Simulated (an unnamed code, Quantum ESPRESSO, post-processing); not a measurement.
# Mo(110), 5 layers against a metal electrode, part 4 of 6

How does the Fermi level of Mo(110), 5 layers move as charge is added against a counter-electrode?

Quantum ESPRESSO 7.5; plane-wave DFT, LDA, GBRV ultrasoft pseudopotentials; geometry by the unnamed code with PAW datasets.

So far. Step 5 (SCF with pw.x): The electrode's potential over the Fermi level goes from 4.035 to 4.851 eV, the far face's from 4.981 to 4.979 eV. Step 6 (Self-consistent run: charge 0.0105 e): The electrode's potential over the Fermi level goes from 4.851 to 5.683 eV, the far face's from 4.979 to 4.976 eV.

**7. Ground state: charge 0.021 e**

q4.in

```
&control
  prefix = 'q4'
  outdir = './out'
  pseudo_dir = './pseudo'
  calculation = 'scf'
  tprnfor = .true.
/
&system
  ibrav = 0
  nat = 5
  ntyp = 1
  ecutwfc = 40
  ecutrho = 200
  occupations = 'smearing'
  smearing = 'mv'
  degauss = 0.02
  assume_isolated = 'esm'
  esm_bc = 'bc3'
  tot_charge = 0.021
/
&electrons
  conv_thr = 1e-08
  mixing_beta = 0.4
  electron_maxstep = 120
  mixing_mode = 'local-TF'
  startingpot = 'file'
/
ATOMIC_SPECIES
  Mo  95.9500  mo_lda_v1.uspp.F.UPF
CELL_PARAMETERS angstrom
  2.22738636070000 -1.57500000000000 0.00000000000000
  2.22738636070000 1.57500000000000 0.00000000000000
  0.00000000000000 0.00000000000000 23.90954544300000
ATOMIC_POSITIONS crystal
  Mo  0.000000000000 0.000000000000 -0.080577011617
  Mo  0.500000000000 0.500000000000 0.012581863683
  Mo  0.000000000000 0.000000000000 0.105740738883
  Mo  0.500000000000 0.500000000000 0.200045298716
  Mo  0.000000000000 -0.000000000000 0.289698511309
K_POINTS automatic
  10 10 1 0 0 0
```

Run with:

```sh
$ cp -r out/q3.save out/q4.save
$ OMP_NUM_THREADS=1 mpirun -n 4 pw.x -nk 4 -in q4.in > q4.out
```

The log of the run:

```text
[banner, memory and clock lines left out]
Program PWSCF v.7.5 starts
[...]
Message from routine setup:
[...]
number of electrons       =        69.98
     number of Kohn-Sham states=           42
     kinetic-energy cutoff     =      40.0000  Ry
     charge density cutoff     =     200.0000  Ry
[...]
number of k points=    31  Marzari-Vanderbilt smearing, width (Ry)=  0.0200
[...]
Dense  grid:    54173 G-vectors     FFT dimensions: (  24,  24, 216)
[...]
The initial density is read from file :
[...]
negative rho (up, down):  4.336E-03 0.000E+00
     Starting wfcs are   65 randomized atomic wfcs
[...]
negative rho (up, down):  4.462E-03 0.000E+00
[...]
estimated scf accuracy    <       4.44878484 Ry
[...]
negative rho (up, down):  4.014E-03 0.000E+00
[...]
estimated scf accuracy    <       0.04364076 Ry
[...]
negative rho (up, down):  3.440E-03 0.000E+00
[...]
estimated scf accuracy    <       0.05857068 Ry
[...]
negative rho (up, down):  3.255E-03 0.000E+00
[...]
estimated scf accuracy    <       0.01638973 Ry
[...]
negative rho (up, down):  2.973E-03 0.000E+00
[...]
estimated scf accuracy    <       0.03702101 Ry
[...]
negative rho (up, down):  2.866E-03 0.000E+00
[...]
estimated scf accuracy    <       0.00586016 Ry
[...]
negative rho (up, down):  2.992E-03 0.000E+00
[...]
estimated scf accuracy    <       0.00177568 Ry
[...]
negative rho (up, down):  3.063E-03 0.000E+00
[...]
estimated scf accuracy    <       0.00236127 Ry
[...]
negative rho (up, down):  3.112E-03 0.000E+00
[...]
estimated scf accuracy    <       0.00742528 Ry
[...]
negative rho (up, down):  3.261E-03 0.000E+00
[...]
estimated scf accuracy    <       0.00516829 Ry
[...]
negative rho (up, down):  3.430E-03 0.000E+00
[...]
estimated scf accuracy    <       0.00116121 Ry
[...]
negative rho (up, down):  3.747E-03 0.000E+00
[...]
estimated scf accuracy    <       0.00036019 Ry
[...]
negative rho (up, down):  3.621E-03 0.000E+00
[...]
estimated scf accuracy    <       0.00031534 Ry
[...]
negative rho (up, down):  3.984E-03 0.000E+00
[...]
estimated scf accuracy    <       0.00020036 Ry
[...]
negative rho (up, down):  4.114E-03 0.000E+00
[...]
estimated scf accuracy    <       0.00019108 Ry
[...]
negative rho (up, down):  4.301E-03 0.000E+00
[...]
estimated scf accuracy    <       0.00028494 Ry
[...]
negative rho (up, down):  4.401E-03 0.000E+00
[...]
estimated scf accuracy    <       0.00006123 Ry
[...]
negative rho (up, down):  4.358E-03 0.000E+00
[...]
estimated scf accuracy    <       0.00000213 Ry
[...]
negative rho (up, down):  4.388E-03 0.000E+00
[...]
estimated scf accuracy    <       0.00000178 Ry
[...]
negative rho (up, down):  4.406E-03 0.000E+00
[...]
estimated scf accuracy    <       0.00000067 Ry
[...]
negative rho (up, down):  4.385E-03 0.000E+00
[...]
estimated scf accuracy    <       0.00000073 Ry
[...]
negative rho (up, down):  4.375E-03 0.000E+00
[...]
estimated scf accuracy    <       0.00000036 Ry
[...]
negative rho (up, down):  4.372E-03 0.000E+00
[...]
estimated scf accuracy    <       0.00000011 Ry
[...]
negative rho (up, down):  4.382E-03 0.000E+00
[...]
estimated scf accuracy    <       0.00000031 Ry
[...]
negative rho (up, down):  4.376E-03 0.000E+00
[...]
estimated scf accuracy    <       0.00000001 Ry
[...]
negative rho (up, down):  4.384E-03 0.000E+00
[...]
estimated scf accuracy    <       0.00000005 Ry
[...]
negative rho (up, down):  4.387E-03 0.000E+00
[...]
estimated scf accuracy    <       0.00000002 Ry
[...]
negative rho (up, down):  4.392E-03 0.000E+00
[...]
estimated scf accuracy    <       0.00000001 Ry
[...]
negative rho (up, down):  4.394E-03 0.000E+00
[...]
the Fermi energy is    -6.5272 ev
!    total energy              =    -697.26400047 Ry
     estimated scf accuracy    <          2.7E-09 Ry
     smearing contrib. (-TS)   =      -0.00139649 Ry
     internal energy E=F+TS    =    -697.26260398 Ry
[...]
one-electron contribution =  -70728.05917553 Ry
     hartree contribution      =   35336.04890538 Ry
     xc contribution           =     -95.78748737 Ry
     ewald contribution        =   34790.53515354 Ry
     convergence has been achieved in  29 iterations
     negative rho (up, down):  4.394E-03 0.000E+00
[...]
Total force =     0.055627     Total SCF correction =     0.000518
[...]
```

Numbers from this step:

| Quantity | Value |
| --- | --- |
| Fermi energy | -6.527 eV |
| vacuum line at the lower end of the cell, over the Fermi level | 4.969 eV |
| slope of the potential above | 0.5469 eV/Å |
| vacuum line at the upper end of the cell, over the Fermi level | 6.530 eV |

The electrode's potential over the Fermi level goes from 5.683 to 6.530 eV, the far face's from 4.976 to 4.969 eV.

**8. Self-consistent run: charge 0.0421 e**

q5.in is the input of step 7 with these lines changed:

```diff
@@ -1,3 +1,3 @@
 &control
-  prefix = 'q4'
+  prefix = 'q5'
   outdir = './out'
@@ -18,3 +18,3 @@
   esm_bc = 'bc3'
-  tot_charge = 0.021
+  tot_charge = 0.0421
 /
```

Run with:

```sh
$ cp -r out/q4.save out/q5.save
$ OMP_NUM_THREADS=1 mpirun -n 4 pw.x -nk 4 -in q5.in > q5.out
```

The log of the run:

```text
[banner, memory and clock lines left out]
Program PWSCF v.7.5 starts
[...]
Message from routine setup:
[...]
number of electrons       =        69.96
     number of Kohn-Sham states=           42
     kinetic-energy cutoff     =      40.0000  Ry
     charge density cutoff     =     200.0000  Ry
[...]
number of k points=    31  Marzari-Vanderbilt smearing, width (Ry)=  0.0200
[...]
Dense  grid:    54173 G-vectors     FFT dimensions: (  24,  24, 216)
[...]
The initial density is read from file :
[...]
negative rho (up, down):  4.393E-03 0.000E+00
     Starting wfcs are   65 randomized atomic wfcs
[...]
negative rho (up, down):  5.334E-03 0.000E+00
[...]
estimated scf accuracy    <      18.31678829 Ry
[...]
negative rho (up, down):  4.673E-03 0.000E+00
[...]
estimated scf accuracy    <       0.34047020 Ry
[...]
negative rho (up, down):  2.747E-03 0.000E+00
[...]
estimated scf accuracy    <       0.16240373 Ry
[...]
negative rho (up, down):  2.873E-03 0.000E+00
[...]
estimated scf accuracy    <       2.17757406 Ry
[...]
negative rho (up, down):  2.901E-03 0.000E+00
[...]
estimated scf accuracy    <       0.64892642 Ry
[...]
negative rho (up, down):  2.467E-03 0.000E+00
[...]
estimated scf accuracy    <       0.39585764 Ry
[...]
negative rho (up, down):  2.288E-03 0.000E+00
[...]
estimated scf accuracy    <       0.09944249 Ry
[...]
negative rho (up, down):  2.011E-03 0.000E+00
[...]
estimated scf accuracy    <       0.05926066 Ry
[...]
negative rho (up, down):  1.919E-03 0.000E+00
[...]
estimated scf accuracy    <       0.00389844 Ry
[...]
negative rho (up, down):  2.127E-03 0.000E+00
[...]
estimated scf accuracy    <       0.00701757 Ry
[...]
negative rho (up, down):  2.295E-03 0.000E+00
[...]
estimated scf accuracy    <       0.00637321 Ry
[...]
negative rho (up, down):  2.521E-03 0.000E+00
[...]
estimated scf accuracy    <       0.00162306 Ry
[...]
negative rho (up, down):  2.670E-03 0.000E+00
[...]
estimated scf accuracy    <       0.01356236 Ry
[...]
negative rho (up, down):  2.643E-03 0.000E+00
[...]
estimated scf accuracy    <       0.00637712 Ry
[...]
negative rho (up, down):  3.568E-03 0.000E+00
[...]
estimated scf accuracy    <       0.00197060 Ry
[...]
negative rho (up, down):  3.946E-03 0.000E+00
[...]
estimated scf accuracy    <       0.00323312 Ry
[...]
negative rho (up, down):  3.974E-03 0.000E+00
[...]
estimated scf accuracy    <       0.00253679 Ry
[...]
negative rho (up, down):  4.178E-03 0.000E+00
[...]
estimated scf accuracy    <       0.00112439 Ry
[...]
negative rho (up, down):  4.464E-03 0.000E+00
[...]
estimated scf accuracy    <       0.00006073 Ry
[...]
negative rho (up, down):  4.325E-03 0.000E+00
[...]
estimated scf accuracy    <       0.00005934 Ry
[...]
negative rho (up, down):  4.491E-03 0.000E+00
[...]
estimated scf accuracy    <       0.00002638 Ry
[...]
negative rho (up, down):  4.558E-03 0.000E+00
[...]
estimated scf accuracy    <       0.00006472 Ry
[...]
negative rho (up, down):  4.555E-03 0.000E+00
[...]
estimated scf accuracy    <       0.00007975 Ry
[...]
negative rho (up, down):  4.608E-03 0.000E+00
[...]
estimated scf accuracy    <       0.00009381 Ry
[...]
negative rho (up, down):  4.627E-03 0.000E+00
[...]
estimated scf accuracy    <       0.00005829 Ry
[...]
negative rho (up, down):  4.610E-03 0.000E+00
[...]
estimated scf accuracy    <       0.00003850 Ry
[...]
negative rho (up, down):  4.610E-03 0.000E+00
[...]
estimated scf accuracy    <       0.00004378 Ry
[...]
negative rho (up, down):  4.484E-03 0.000E+00
[...]
estimated scf accuracy    <       0.00000211 Ry
[...]
negative rho (up, down):  4.525E-03 0.000E+00
[...]
estimated scf accuracy    <       0.00001543 Ry
[...]
negative rho (up, down):  4.582E-03 0.000E+00
[...]
estimated scf accuracy    <       0.00000241 Ry
[...]
negative rho (up, down):  4.538E-03 0.000E+00
[...]
estimated scf accuracy    <       0.00000126 Ry
[...]
negative rho (up, down):  4.507E-03 0.000E+00
[...]
estimated scf accuracy    <       0.00000809 Ry
[...]
negative rho (up, down):  4.548E-03 0.000E+00
[...]
estimated scf accuracy    <       0.00001069 Ry
[...]
negative rho (up, down):  4.588E-03 0.000E+00
[...]
estimated scf accuracy    <       0.00000225 Ry
[...]
negative rho (up, down):  4.581E-03 0.000E+00
[...]
estimated scf accuracy    <       0.00000055 Ry
[...]
negative rho (up, down):  4.506E-03 0.000E+00
[...]
estimated scf accuracy    <       0.00000026 Ry
[...]
negative rho (up, down):  4.503E-03 0.000E+00
[...]
estimated scf accuracy    <       0.00000027 Ry
[...]
negative rho (up, down):  4.507E-03 0.000E+00
[...]
estimated scf accuracy    <       0.00000021 Ry
[...]
negative rho (up, down):  4.495E-03 0.000E+00
[...]
estimated scf accuracy    <       0.00000020 Ry
[...]
negative rho (up, down):  4.491E-03 0.000E+00
[...]
estimated scf accuracy    <       0.00000003 Ry
[...]
negative rho (up, down):  4.493E-03 0.000E+00
[...]
estimated scf accuracy    <       0.00000004 Ry
[...]
negative rho (up, down):  4.493E-03 0.000E+00
[...]
estimated scf accuracy    <       0.00000002 Ry
[...]
negative rho (up, down):  4.494E-03 0.000E+00
[...]
estimated scf accuracy    <       0.00000001 Ry
[...]
negative rho (up, down):  4.494E-03 0.000E+00
[...]
the Fermi energy is    -8.2700 ev
!    total energy              =    -697.25189684 Ry
     estimated scf accuracy    <          2.1E-09 Ry
     smearing contrib. (-TS)   =      -0.00138056 Ry
     internal energy E=F+TS    =    -697.25051628 Ry
[...]
one-electron contribution =  -70719.08119833 Ry
     hartree contribution      =   35327.07458657 Ry
     xc contribution           =     -95.77905807 Ry
     ewald contribution        =   34790.53515354 Ry
     convergence has been achieved in  44 iterations
     negative rho (up, down):  4.494E-03 0.000E+00
[...]
Total force =     0.056016     Total SCF correction =     0.000425
[...]
```

Numbers from this step:

```
Fermi energy                                                   : -8.27 eV
vacuum line at the lower end of the cell, over the Fermi level : 4.964 eV
slope of the potential above                                   : 1.094 eV/Å
vacuum line at the upper end of the cell, over the Fermi level : 8.276 eV
```

The electrode's potential over the Fermi level goes from 6.530 to 8.276 eV, the far face's from 4.969 to 4.964 eV.

Gauss's law asks for a slope of 180.95 q/A = 1.086 eV/Å in the gap; the run gives 1.094.

Each curve counts from the Fermi level of its own run.

The potential energy (potential at -0.021 e) oscillates, so the rows of the table below give means over windows of 2.21 Å about each position, cut where the curve ends. Its maxima inside the range that stand out by 2 % of the span (Å: eV): -0.8: -1.90, 1.4: -2.01, 3.6: -1.77, 5.9: -2.69, 9.4: 4.38. Its minima: -1.9: -33.7, 0.3: -34.2, 2.5: -34.2, 4.8: -34.3, 7.0: -33.7.

The runs together. The potential energy by z; means over each step:

```
 z (Å)  potential at -0.021 e (eV)  potential at -0.0105 e (eV)  potential at 0 e (eV)  potential at 0.0105 e (eV)  potential at 0.021 e (eV)  potential at 0.0421 e (eV)
-10.84                        4.98                         4.98                   4.98                        4.98                       4.97                        4.96
 -8.63                        4.97                         4.98                   4.98                        4.97                       4.97                        4.96
 -6.42                        4.97                         4.97                   4.97                        4.97                       4.96                        4.96
 -4.21                        4.23                         4.24                   4.24                        4.24                       4.23                        4.23
 -2.00                       -15.6                        -15.5                  -15.5                       -15.5                      -15.6                       -15.6
  0.21                       -16.1                        -16.1                  -16.1                       -16.1                      -16.1                       -16.1
  2.42                       -16.1                        -16.1                  -16.1                       -16.1                      -16.1                       -16.1
  4.63                       -16.1                        -16.1                  -16.1                       -16.1                      -16.1                       -16.1
  6.84                       -15.9                        -15.9                  -15.9                       -16.0                      -16.0                       -16.0
  9.05                        3.56                         3.66                   3.77                        3.88                       4.01                        4.28
 11.26                        3.75                         4.29                   4.84                        5.42                       6.00                        7.23
```

**9. Potential against charge, and the capacitance**

Read from the output:

| Quantity | Value |
| --- | --- |
| mean capacitance (straight-line fit) | 2.860 μF/cm² |
| effective gap ε₀/C | 3.096 Å |

Table of electrode's potential less the Fermi level by charge of the slab:

```
charge of the slab (1e13 e/cm²)  electrode's potential less the Fermi level (eV)
                          -2.99                                             3.24
                          -1.50                                             4.04
                           0.00                                             4.85
                           1.50                                             5.68
                           2.99                                             6.53
                           6.00                                             8.28
```

Table of differential capacitance by charge of the slab:

```
charge of the slab (1e13 e/cm²)  differential capacitance (μF/cm²)
                          -2.24                               3.02
                          -0.75                               2.94
                           0.75                               2.88
                           2.24                               2.83
                           4.50                               2.76
```

(Continued in part 5 of 6.)

[Logs are printed without paths, hosts, clocks, repeated set-up lines and the standing remarks that a program may print on its own settings, such as how far it seeks lower states.]

[Hosts, paths, dates, database ids (printed as entryN), source tags and the programs' standing remarks are cut or masked in the printed files.]

[Maps of the electrostatic potential energy from the unnamed code leave out the sawtooth potential of an applied field or a dipole correction, so their vacuum need not be flat; planar profiles and work functions include it.]
